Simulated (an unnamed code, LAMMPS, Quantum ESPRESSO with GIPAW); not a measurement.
# What 43Ca and 17O NMR sees in a model zirconosilicate glass

The model is a zirconosilicate glass of 40 atoms, Zr2Si10Ca2O26, relaxed by DFT.

```xyz
40
Lattice="7.8607 0.1674 0.2312 0.1674 8.3485 -0.0823 0.2312 -0.0823 8.3147" Properties=species:S:1:pos:R:3 pbc="T T T"
Zr    1.8579    0.3370    1.5695
Zr    4.9730    4.3485    4.8414
Si    1.9652    3.2653    3.4052
Si    4.4130    0.1664    7.3127
Si    4.2112    7.7392    4.2086
Si    7.1569    7.5975    3.9751
Si    1.0085    5.8025    1.8115
Si    7.1554    1.5298    8.3333
Si    6.2855    4.3367    1.5781
Si    4.9740    5.3458    7.7051
Si    7.6617    5.8810    6.3544
Si    7.4707    2.0432    5.4129
Ca    2.3342    6.4749    6.8367
Ca    2.2427    2.9234    6.5198
O     4.0225    0.3151    5.7139
O     3.1045    0.7113    8.1250
O     6.0258    2.7052    5.3652
O     6.2765    5.0319    6.7684
O     4.0658    6.2113    4.7545
O     0.4104    7.1584    2.5729
O     6.3982    2.9304    0.8058
O     3.8472    4.4704    6.9481
O     5.7910    0.8315    7.7767
O     7.5583    0.5434    4.8201
O     2.0451    6.5591    0.8288
O     2.0470    2.2579    2.1581
O     3.2782    3.3393    4.3963
O     5.9133    4.2394    3.1297
O     8.0184    1.9924    6.9858
O     1.6628    4.7865    2.8962
O     3.0603    8.1941    3.1860
O     1.0717    4.7290    6.2082
O     7.6620    5.1740    1.2979
O     7.1053    6.1998    4.8076
O     7.9261    0.8554    1.0058
O     5.0202    5.1455    0.9367
O     0.8208    2.6936    4.4506
O     8.0560    7.2313    7.0716
O     5.6604    7.9227    3.4481
O     4.5990    6.9201    7.5540
```

Atoms are numbered through the whole cell, in this order.

```csv
atom,surroundings,further,mean bond (Å),bridge angle (°)
Ca13,Ca[6],-,2.404,-
Ca14,Ca[6],-,2.433,-
O15,bridging Si-O-Si,-,1.675,139
O16,bridging Si-O-Zr,near 1 Ca,1.858,138
O17,bridging Si-O-Zr,-,1.805,145
O18,O on 3 (SiSiZr),-,1.912,-
O19,bridging Si-O-Zr,near 1 Ca,1.851,145
O20,O on 3 (SiSiZr),-,1.926,-
O21,bridging Si-O-Si,-,1.616,165
O22,bridging Si-O-Zr,near 2 Ca,2.003,96
O23,bridging Si-O-Si,-,1.615,177
O24,bridging Si-O-Si,-,1.611,155
O25,bridging Si-O-Zr,near 1 Ca,1.921,105
O26,bridging Si-O-Zr,-,1.812,145
O27,bridging Si-O-Zr,near 1 Ca,1.834,145
O28,bridging Si-O-Zr,-,1.777,163
O29,bridging Si-O-Si,near 1 Ca,1.666,127
O30,bridging Si-O-Si,-,1.628,150
O31,bridging Si-O-Zr,-,1.827,163
O32,non-bridging Si-O,near 2 Ca,1.610,-
O33,bridging Si-O-Si,-,1.631,143
O34,bridging Si-O-Si,-,1.651,129
O35,bridging Si-O-Zr,-,1.795,153
O36,bridging Si-O-Si,-,1.615,127
O37,bridging Si-O-Si,near 1 Ca,1.643,166
O38,non-bridging Si-O,near 1 Ca,1.579,-
O39,bridging Si-O-Si,-,1.633,130
O40,bridging Si-O-Si,near 1 Ca,1.626,166
```

Q: Estimate the NMR parameters of these atoms (PBEsol; GIPAW shieldings, PAW field gradients).

σ_iso holds no macroscopic shape term. C_Q is for 43Ca and 17O.

```csv
atom,σ_iso (ppm),span (ppm),C_Q (MHz),η_Q
Ca13,1040,143,4.97,0.84
Ca14,1108,85,-3.79,0.71
O15,182.7,-,-5.90,0.18
O16,62.6,-,-3.27,0.41
O17,47.9,-,-3.65,0.39
O18,159.2,-,-4.11,0.90
O19,50.9,-,-3.12,0.38
O20,170.4,-,-4.82,0.90
O21,211.4,-,-6.38,0.07
O22,128.9,-,-2.79,0.49
O23,210.7,-,-6.91,0.14
O24,196.8,-,-6.06,0.00
O25,82.5,-,-3.38,0.57
O26,34.1,-,-3.52,0.27
O27,37.6,-,-3.80,0.42
O28,18.3,-,-3.56,0.18
O29,173.3,-,-4.94,0.75
O30,201.0,-,-6.30,0.05
O31,60.3,-,-4.18,0.15
O32,62.2,-,-3.09,0.38
O33,191.7,-,-5.85,0.28
O34,162.9,-,-4.56,0.64
O35,23.8,-,-4.19,0.12
O36,184.6,-,-4.72,0.45
O37,192.7,-,-6.29,0.36
O38,71.9,-,-2.53,0.78
O39,186.9,-,-5.38,0.42
O40,180.8,-,-6.10,0.25
```

Non-bridging oxygens have smaller couplings than bridging ones (mean P_Q 3.0 against 4.9 MHz), as their bonds to the modifiers are more ionic. A cell this small, quenched at 10 K/ps, samples local units but gives no reliable shares of them. Strain and the lack of motion tend to raise the couplings of tetrahedral and modifier sites above measured ones. In tests on four oxide crystals this set-up gave field gradients 4 to 9 % above those of a second PAW code at oxygen, and 6 % below at Al in corundum. Semilocal functionals place the empty d states of Ca and Zr too low, which deshields neighbouring O and F too much. The response used a single k-point, (¼, ¼, ¼). In tests on three oxide cells of about 25 atoms that left errors of 1 to 3.5 ppm on Si and Al, under 1 ppm on B, Li and H and 5 to 12 ppm on O (r.m.s., against a shifted 2×2×2 mesh); other nuclei were not tested. Spans missed by up to 10 ppm on Si and Al and by tens of ppm on O, so none are given for anions.

Source: calculation with the unnamed code and Quantum ESPRESSO with GIPAW.

Measured cost of this study's runs, whether or not they are used above (PBEsol, CaZrSi5O13, 40 atoms), on shared hosts:

| program | run | k-mesh | cutoff | hardware | wall time |
| --- | --- | --- | --- | --- | --- |
| unnamed code | SCF and fields at the nuclei | 2×2×2 | 420 eV | 4 threads of Arm Neoverse V1 | 31 s |

Each time is that of one step. Some steps read the files of earlier runs, which need not all be listed here.

[Logs are printed without paths, hosts, clocks, repeated set-up lines and the standing remarks that a program may print on its own settings, such as how far it seeks lower states.]

[Hosts, paths, dates, database ids (printed as entryN), source tags and the programs' standing remarks are cut or masked in the printed files.]

[Where a shifted k mesh is named, it is that of the shielding runs; field gradients and relaxations by the unnamed code can have run on the unshifted mesh.]

[This study's Quantum ESPRESSO runs used a patched development version (8.0dev).]
